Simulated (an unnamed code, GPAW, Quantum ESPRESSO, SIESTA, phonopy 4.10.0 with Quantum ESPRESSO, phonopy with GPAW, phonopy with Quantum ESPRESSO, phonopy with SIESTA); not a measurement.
# WS2 (P-6m2): frozen phonons in the unit cell

Aim: the zone-centre modes of WS2 (P-6m2) from the forces on displaced atoms, in more than one program.

Method: DFT LDA, scalar-relativistic, plane waves, JTH PAW pseudopotentials (first level), in Quantum ESPRESSO 7.5.

### 1. The starting structure

The cell holds 3 atoms: 1 W and 2 S. Its edges and angles: a = 3.170 Å, b = 3.170 Å, c = 20.000 Å, α = 90.0°, β = 90.0°, γ = 120.0°. Vacuum lies along c.

### 2. A probe with smearing

A cheap run with smearing and empty bands tells whether the crystal has a gap, which sets the smearing width and the k meshes later on.

This step: DFT LDA, scalar-relativistic, plane waves, PAW; PAW set soft_1 (unnamed code).

The input, input.yaml:

```yaml
crystal:
  lattice:
    - [3.17, 0.0, 0.0]
    - [-1.585, 2.7453, 0.0]
    - [0.0, 0.0, 20.0]
  atoms:
    - { symbol: W, position: [0.333333, 0.666667, 0.5] }
    - { symbol: S, position: [0.666667, 0.333333, 0.5775] }
    - { symbol: S, position: [0.666667, 0.333333, 0.4225] }
kpoints:
  mp_grid: { grid: [6, 6, 1] }
hamiltonian:
  xc: lda
  pseudopotentials: { kind: paw, paw: { folder: soft_1 }, xc_functional: pbe }
scf:
  occupations: { method: gaussian, width: 0.1 }
output:
  forces: true
  stress: true
  eigenvalues: true
```

Started as:

```
$ dft run input.yaml --threads 2 --pin off --max-ram 5120MiB --backend cpu --events-out ev --progress --plain --runs-dir out
```

Numbers of over 12 decimals in the logs are rounded to 6 here.

What it wrote:

```text
Warning: the atoms were moved onto the symmetric positions of the space group found under crystal.symmetry.tolerance 1.0e-5 (fractional; no operation is sought that the atoms, as they stand in a round, miss by more than twice it, and no atom is moved by as much as it), and the run uses the moved positions. Before a round's move an operation carried an atom to 4.23e-6 Å from where it should land, the largest such dist [...]
Engine: dft, x86_64-unknown-linux-gnu
Pseudopotentials: kind: paw
Pseudopotential: W, paw, valence charge 14, recommended cutoff 420 eV (normal), soft_1/W.paw
Pseudopotential: S, paw, valence charge 6, recommended cutoff 420 eV (normal), soft_1/S.paw
Functional definition: SPW92
  exchange = slater_x
  correlation = pw_c
Crystal: 3 atoms, lattice volume = 174.052 Å³
Basis set: ecut = 420 eV, 3391 PW (Γ)
Bands: 17, of which v1, the nominal top of the filled ones, is band 13 counted from 1 (12 counted from 0)
[...]
E_core_change = 0.589645  (= ΣΔE_core)
  E_smearing   = -0.000000  (= −TS)
  E_closure    = -0.000000  (closes the sum)
  Σ components = -11872.397024   (vs F -11872.397024, Δ=0.00e0)
--- Forces (eV/Å), atoms counted from 1 ---
  atom   1  W      0.00000000     0.00000000     0.00000000
  atom   2  S      0.00000000    -0.00000000    -0.11141279
  atom   3  S      0.00000000    -0.00000000     0.11141279
  max |Σ_I F_I| component: 9.71e-17 eV/Å
--- Stress (GPa, compression-positive) ---
       -1.404567       0.000000      -0.000000
        0.000000      -1.404567      -0.000000
       -0.000000      -0.000000      -0.316474
  P = ⅓ Tr σ = -1.0419 GPa (-10.419 kbar)
--- Band table (eV; the first three rows and the last of 7) ---
  k-point 0: bands = [... 9 lower, -2.9143, -2.5248, -2.5248, -0.8630, 2.0688, 2.0688, 2.2979, 2.2979]
  k-point 1: bands = [... 9 lower, -3.3619, -3.1319, -2.1869, -1.1943, 1.5687, 1.9472, 1.9564, 2.8012]
  k-point 2: bands = [... 9 lower, -3.9959, -2.6844, -2.4832, -2.0686, 1.7380, 1.7741, 2.8012, 3.7208]
  k-point 6: bands = [... 9 lower, -4.7113, -4.0778, -3.1416, -0.8790, 0.9175, 2.5128, 3.2786, 4.7745]
[key lines of the parts left out:]
SCF converged after 8 iterations
Free energy (F): -11872.397024 eV
Fermi energy:    0.025625 eV
```

Run time: 1.1 s. Hardware: 2 threads of Intel Xeon at 2.60GHz (Ice Lake), shared host; peak memory 0.39 GiB; 1.9 s of CPU time.

Numbers from this step:

```yaml
gap_on_the_k_mesh: 1.780 eV
area_per_atom: 2.901 Å²
```

A gap of 1.8 eV opens on this mesh, so the crystal is taken as an insulator.

### 3. The level's own cell, Quantum ESPRESSO LDA

A level has its own equilibrium cell, which is sought here; levels that aren't relaxed below take the first one's cell. Plane waves with JTH PAW potentials: the basis doesn't move with the atoms and converges with the cutoff.

This step: DFT LDA, scalar-relativistic, plane waves, JTH PAW pseudopotentials (Quantum ESPRESSO 7.5).

The input, relax.py:

```python
import os
import numpy as np
from ase.io import read, write
from ase.calculators.espresso import Espresso, EspressoProfile
from ase.constraints import FixSymmetry
from ase.optimize import BFGS
from ase.filters import FrechetCellFilter

def calculator(label):
    return Espresso(profile=EspressoProfile(command='mpirun -n 2 pw.x -nk 2', pseudo_dir=os.path.abspath('pseudo')), directory=label,
                    pseudopotentials={'W': 'W.upf', 'S': 'S.upf'}, kpts=(9, 9, 1),
                    input_data=dict(ecutwfc=54.0, ecutrho=270.0, occupations='smearing', smearing='gaussian', degauss=0.002, conv_thr=1e-10,
                                    mixing_beta=0.7, electron_maxstep=200, tprnfor=True, tstress=True))

atoms = read('POSCAR')
atoms.set_constraint(FixSymmetry(atoms, symprec=1e-3))
atoms.calc = calculator('relax')
opt = BFGS(FrechetCellFilter(atoms, mask=[1, 1, 0, 0, 0, 1]), trajectory='relax.traj')
if not opt.run(fmax=0.002, steps=80):
    raise RuntimeError('relaxation not converged')
print('cell', atoms.cell.cellpar().round(4), 'volume per atom', round(atoms.get_volume() / len(atoms), 4))
```

The input, POSCAR:

```
W  S 
 1.0000000000000000
     3.1699999999999999    0.0000000000000000    0.0000000000000000
    -1.5850000000000000    2.7452999999999999    0.0000000000000000
     0.0000000000000000    0.0000000000000000   20.0000000000000000
 W   S  
   1   2
Direct
  0.3333329999999999  0.6666669999999999  0.5000000000000000
  0.6666669999999999  0.3333330000000000  0.5775000000000000
  0.6666669999999999  0.3333330000000000  0.4225000000000000
```

Started as:

```
$ python relax.py
```

What it wrote:

```text
[clock times left out]
Step          Energy          fmax
BFGS:    0   -11827.842576        0.509998
BFGS:    1   -11827.849421        0.395992
BFGS:    2   -11827.859409        0.209180
BFGS:    3   -11827.860611        0.178227
BFGS:    4   -11827.862691        0.010932
BFGS:    5   -11827.862701        0.000881
cell [  3.1258   3.1258  20.      90.      90.     120.    ] volume per atom 56.4118
```

Step by step:

```csv
step,energy less that of the first step (eV),largest force (eV/Å),volume (Å³)
1,0.0000,0.1235,174.05
2,-0.0068,0.0306,173.21
3,-0.0168,0.2092,170.45
4,-0.0180,0.1782,170.09
5,-0.0201,0.0109,169.20
6,-0.0201,0.0008,169.24
```

```csv
cell as run,before,after,change
a (Å),3.170,3.126,-1.4 %
b (Å),3.170,3.126,-1.4 %
```

The atoms that moved most (Å, along periodic axes as changes of fractional coordinates times the final cell, across vacuum about the mean position):

```csv
atom,dx,dy,dz,length
S2,0.000,0.000,0.010,0.010
S3,0.000,0.000,-0.010,0.010
```

Final coordinates:

```cif
data_structure
_symmetry_space_group_name_H-M 'P 1'
_symmetry_Int_Tables_number 1
_cell_length_a 3.1258
_cell_length_b 3.1258
_cell_length_c 20.0000
_cell_angle_alpha 90.000
_cell_angle_beta 90.000
_cell_angle_gamma 120.000
_cell_volume 169.24
loop_
_atom_site_label
_atom_site_type_symbol
_atom_site_fract_x
_atom_site_fract_y
_atom_site_fract_z
_atom_site_occupancy
W1 W 0.33333 0.66667 0.50000 1
S2 S 0.66667 0.33333 0.57801 1
S3 S 0.66667 0.33333 0.42199 1
```

Worked out from the results:

| Property | Result |
| --- | --- |
| area per atom | 2.821 Å² |

The cutoff is raised for this step, since the stress converges more slowly than the forces and a low one would shrink the cell.

### 4. Displaced cells, Quantum ESPRESSO LDA (own cell)

At the zone centre all cells move alike, so single atoms of the unit cell are moved, by 0.03 Å along the few directions that symmetry leaves unlike. In this tall cell the chosen directions point almost along c, so the in-plane shifts are only some thousandths of an Å and the in-plane and shear modes carry more noise.

The input, forces.py:

```python
import os
import numpy as np
from ase.io import read, write
from ase.calculators.espresso import Espresso, EspressoProfile
from glob import glob

def calculator(label):
    return Espresso(profile=EspressoProfile(command='mpirun -n 2 pw.x -nk 2', pseudo_dir=os.path.abspath('pseudo')), directory=label,
                    pseudopotentials={'W': 'W.upf', 'S': 'S.upf'}, kpts=(9, 9, 1),
                    input_data=dict(ecutwfc=40.0, ecutrho=200.0, occupations='smearing', smearing='gaussian', degauss=0.002, conv_thr=1e-10,
                                    mixing_beta=0.7, electron_maxstep=200, tprnfor=True, tstress=False))

forces = []
for name in sorted(glob('POSCAR-*')):
    atoms = read(name, format='vasp')
    atoms.calc = calculator(name.replace('POSCAR', 'disp'))
    forces.append(atoms.get_forces())
    print(name, 'energy', round(atoms.get_potential_energy(), 6), 'eV  largest force', round(float(abs(forces[-1]).max()), 5), 'eV/A', flush=True)
np.save('forces.npy', np.array(forces))
```

The input, POSCAR:

```
W  S 
 1.0000000000000000
     3.1258300569792912    0.0000000000000000    0.0000000000000000
    -1.5629150034896455    2.7070482516907828    0.0000000000000000
     0.0000000000000000    0.0000000000000000   20.0000000000000000
 W   S  
   1   2
Direct
  0.3333333333333334  0.6666666666666666  0.5000000000000000
  0.6666666666666666  0.3333333333333334  0.5780058000000000
  0.6666666666666666  0.3333333333333334  0.4219942000000000
```

The input, displace.py:

```python
import phonopy
from phonopy.interface.calculator import read_crystal_structure, write_supercells_with_displacements

cell, info = read_crystal_structure('POSCAR', interface_mode='vasp')
ph = phonopy.Phonopy(cell, supercell_matrix=[1, 1, 1], primitive_matrix='P')
ph.generate_displacements(distance=0.03)
write_supercells_with_displacements('vasp', ph.supercell, ph.supercells_with_displacements)
ph.save('phonopy_disp.yaml')
print(len(ph.supercells_with_displacements), 'displaced supercells of', len(ph.supercell), 'atoms')
```

Started as:

```
$ python displace.py
$ python forces.py
```

What it wrote:

```text
POSCAR-001 energy -11827.821517 eV  largest force 1.01794 eV/A
POSCAR-002 energy -11827.828756 eV  largest force 0.53926 eV/A
POSCAR-003 energy -11827.827967 eV  largest force 0.59069 eV/A
```

Hardware: 2 MPI ranks.

The largest force components lie between 0.54 and 1.0 eV/Å. The forces are taken at 40 Ry, well under the cutoff of the relaxation, so they carry a larger basis error.

### 5. Force constants by phonopy, Quantum ESPRESSO LDA (own cell)

Forces over shifts give the constants, symmetry fills in the rest, and the drift of the forces is removed so that the acoustic modes vanish at Γ.

The input, phonons.py:

```python
import numpy as np
import phonopy

ph = phonopy.load('phonopy_disp.yaml', produce_fc=False, is_nac=False)
f = np.load('forces.npy')
ph.forces = f - f.mean(axis=1, keepdims=True)
ph.produce_force_constants()
ph.symmetrize_force_constants()
ph.run_qpoints([[0, 0, 0]])
print('THz', np.round(ph.qpoints.frequencies[0], 3))
ph.set_irreps([0, 0, 0], degeneracy_tolerance=0.05)
ph.show_irreps()
```

Started as:

```
$ python phonons.py
```

What it wrote:

```text
THz [-0.     0.     0.     8.998  8.998 10.837 10.837 12.639 13.286]

-------------------------------
  Irreducible representations
-------------------------------
q-point: [0. 0. 0.]
Point group: -6m2
Point group at q-point: -6m2

Original rotation matrices:

     1         2         3         4         5         6
 --------  --------  --------  --------  --------  --------
  1  0  0  -1  1  0   0 -1  0   1  0  0  -1  1  0   0 -1  0
  0  1  0  -1  0  0   1 -1  0   0  1  0  -1  0  0   1 -1  0
  0  0  1   0  0 -1   0  0  1   0  0 -1   0  0  1   0  0 -1

     7         8         9        10        11        12
 --------  --------  --------  --------  --------  --------
  0 -1  0   1  0  0  -1  1  0   0 -1  0   1  0  0  -1  1  0
 -1  0  0   1 -1  0   0  1  0  -1  0  0   1 -1  0   0  1  0
  0  0 -1   0  0  1   0  0 -1   0  0  1   0  0 -1   0  0  1

Transformation matrix:

 1.000  0.000  0.000
 0.000  1.000  0.000
 0.000  0.000  1.000

Rotation matrices after transformation matrix:

     E        S3        C3        sgh       C3        S3
 --------  --------  --------  --------  --------  --------
  1  0  0  -1  1  0   0 -1  0   1  0  0  -1  1  0   0 -1  0
  0  1  0  -1  0  0   1 -1  0   0  1  0  -1  0  0   1 -1  0
  0  0  1   0  0 -1   0  0  1   0  0 -1   0  0  1   0  0 -1

    C'2       sgv       C'2       sgv       C'2       sgv
 --------  --------  --------  --------  --------  --------
  0 -1  0   1  0  0  -1  1  0   0 -1  0   1  0  0  -1  1  0
 -1  0  0   1 -1  0   0  1  0  -1  0  0   1 -1  0   0  1  0
  0  0 -1   0  0  1   0  0 -1   0  0  1   0  0 -1   0  0  1

Character table:

  1 (  -0.000): Not found. Try adjusting tolerance value in IRREPS.
    ( 3,   0.0) ( 2, 180.0) ( 0,   0.0) ( 1,   0.0) ( 0,   0.0) ( 2, 180.0)
    ( 1, 180.0) ( 1,   0.0) ( 1, 180.0) ( 1,   0.0) ( 1, 180.0) ( 1,   0.0)

  4 (   8.998): E''
    ( 2,   0.0) ( 1,   0.0) ( 1, 180.0) ( 2, 180.0) ( 1, 180.0) ( 1,   0.0)
    ( 0,   0.0) ( 0,   0.0) ( 0,   0.0) ( 0,   0.0) ( 0,   0.0) ( 0,   0.0)

  6 (  10.837): E'
    ( 2,   0.0) ( 1, 180.0) ( 1, 180.0) ( 2,   0.0) ( 1, 180.0) ( 1, 180.0)
    ( 0,   0.0) ( 0,   0.0) ( 0,   0.0) ( 0,   0.0) ( 0,   0.0) ( 0,   0.0)

  8 (  12.639): A1'
    ( 1,   0.0) ( 1,   0.0) ( 1,   0.0) ( 1,   0.0) ( 1,   0.0) ( 1,   0.0)
    ( 1,   0.0) ( 1,   0.0) ( 1,   0.0) ( 1,   0.0) ( 1,   0.0) ( 1,   0.0)

  9 (  13.286): A2''
    ( 1,   0.0) ( 1, 180.0) ( 1,   0.0) ( 1, 180.0) ( 1,   0.0) ( 1, 180.0)
    ( 1, 180.0) ( 1,   0.0) ( 1, 180.0) ( 1,   0.0) ( 1, 180.0) ( 1,   0.0)
```

Worked out from the results:

| Quantity | Value |
| --- | --- |
| highest optical zone-centre mode (no LO-TO term) | 443.2 cm⁻¹ |
| lowest optical zone-centre mode | 300.1 cm⁻¹ |

No LO-TO term; unit eigenvectors of the mass-weighted matrix. Modes at Γ, with each element's share of the kinetic energy:

```csv
mode,frequency (cm⁻¹),W %,S %
1,0.0,74,26
2,0.0,74,26
3,0.0,74,26
4,300.1,0,100
5,300.1,0,100
6,361.5,26,74
7,361.5,26,74
8,421.6,0,100
9,443.2,26,74
```

Displacements in mode 4 (300.1 cm⁻¹), the largest set to 1:
```
W1   0.00  0.00  0.00
S2  -0.27 -1.00  0.00
S3   0.27  1.00  0.00
```

Displacements in mode 9 (443.2 cm⁻¹), the largest set to 1:
```
W1   0.00  0.00 -0.35
S2   0.00  0.00  1.00
S3   0.00  0.00  1.00
```

The lowest optical mode at Γ lies at 300 cm⁻¹.

### 6. Relaxing the cell, GPAW LDA

A level has its own equilibrium cell, which is sought here; levels that aren't relaxed below take the first one's cell. Plane waves don't move with the atoms and converge with the cutoff; the PAW setups add fixed atomic parts.

This step: DFT LDA, scalar-relativistic, plane waves, GPAW PAW setups (GPAW 26.7.0).

The input, relax.py:

```python
import os
import numpy as np
from ase.io import read, write
from gpaw import GPAW, PW, FermiDirac
from ase.constraints import FixSymmetry
from ase.optimize import BFGS
from ase.filters import FrechetCellFilter

def calculator(label):
    return GPAW(mode=PW(650), xc='LDA', kpts={'size': (9, 9, 1), 'gamma': True}, occupations=FermiDirac(0.01),
                convergence={'forces': 1e-4, 'density': 1e-7}, maxiter=200, txt=label + '.txt')

atoms = read('POSCAR')
atoms.set_constraint(FixSymmetry(atoms, symprec=1e-3))
atoms.calc = calculator('relax')
opt = BFGS(FrechetCellFilter(atoms, mask=[1, 1, 0, 0, 0, 1]), trajectory='relax.traj')
if not opt.run(fmax=0.002, steps=80):
    raise RuntimeError('relaxation not converged')
print('cell', atoms.cell.cellpar().round(4), 'volume per atom', round(atoms.get_volume() / len(atoms), 4))
```

POSCAR is that of step 4.

Started as:

```
$ mpirun -n 2 gpaw python relax.py
```

What it wrote:

```text
[clock times left out]
Step          Energy          fmax
BFGS:    0      -24.868454        0.055061
BFGS:    1      -24.868564        0.038119
BFGS:    2      -24.868622        0.007955
BFGS:    3      -24.868624        0.007401
BFGS:    4      -24.868619        0.000317
cell [  3.1225   3.1225  20.      90.      90.     120.    ] volume per atom 56.2913
cell [  3.1225   3.1225  20.      90.      90.     120.    ] volume per atom 56.2913
```

Relaxation path:

```csv
step,energy less that of the first step (eV),largest force (eV/Å),volume (Å³)
1,0.0000,0.0492,169.24
2,-0.0001,0.0282,169.15
3,-0.0002,0.0080,168.97
4,-0.0002,0.0074,168.96
5,-0.0002,0.0003,168.87
```

```csv
cell as run,before,after,change
a (Å),3.126,3.122,-0.1 %
b (Å),3.126,3.122,-0.1 %
```

Final coordinates:

```xyz
3
Lattice="3.1225 0.0000 0.0000 -1.5612 2.7042 0.0000 0.0000 0.0000 20.0000" Properties=species:S:1:pos:R:3
W     0.0000    1.8028   10.0000
S     1.5612    0.9014   11.5590
S     1.5612    0.9014    8.4410
```

Numbers from this step:

```yaml
area_per_atom: 2.815 Å²
```

The cutoff is raised for this step, since the stress converges more slowly than the forces and a low one would shrink the cell.

### 7. Displaced cells, GPAW LDA (own cell)

In this tall cell the chosen directions point almost along c, so the in-plane shifts are only some thousandths of an Å and the in-plane and shear modes carry more noise.

The input, forces.py:

```python
import os
import numpy as np
from ase.io import read, write
from gpaw import GPAW, PW, FermiDirac
from glob import glob
from ase.parallel import parprint, world

def calculator(label):
    return GPAW(mode=PW(600), xc='LDA', kpts={'size': (9, 9, 1), 'gamma': True}, occupations=FermiDirac(0.01),
                convergence={'forces': 1e-4, 'density': 1e-7}, maxiter=200, txt=label + '.txt')

forces = []
for name in sorted(glob('POSCAR-*')):
    atoms = read(name, format='vasp')
    atoms.calc = calculator(name.replace('POSCAR', 'disp'))
    forces.append(atoms.get_forces())
    parprint(name, 'energy', round(atoms.get_potential_energy(), 6), 'eV  largest force', round(float(abs(forces[-1]).max()), 5), 'eV/A', flush=True)
if world.rank == 0:
    np.save('forces.npy', np.array(forces))
```

The input, POSCAR:

```
W  S 
 1.0000000000000000
     3.1224896981205799    0.0000000000000000    0.0000000000000000
    -1.5612448740602900    2.7041553871938686    0.0000000000000000
     0.0000000000000000    0.0000000000000000   20.0000000000000000
 W   S  
   1   2
Direct
  0.3333333333333333  0.6666666666666666  0.5000000000000000
  0.6666666666666666  0.3333333333333333  0.5779491000000000
  0.6666666666666666  0.3333333333333333  0.4220509000000000
```

displace.py is that of step 4.

Started as:

```
$ python displace.py
$ mpirun -n 2 gpaw python forces.py
```

What it wrote:

```text
POSCAR-001 energy -24.849878 eV  largest force 1.01431 eV/A
POSCAR-002 energy -24.856875 eV  largest force 0.54534 eV/A
POSCAR-003 energy -24.856477 eV  largest force 0.58357 eV/A
```

Numbers from this step:

```
net force left over, by displaced cell : 0, 1.00e-5, 1.00e-5 eV/Å
```

The largest force components lie between 0.55 and 1.0 eV/Å.

(Part 1 of 3 ends here.)

[Host names and launcher messages were left out of these logs when they were recorded.]

[Logs are printed without paths, hosts, clocks, repeated set-up lines and the standing remarks that a program may print on its own settings, such as how far it seeks lower states.]

[Hosts, paths, dates, database ids (printed as entryN), source tags and the programs' standing remarks are cut or masked in the printed files.]
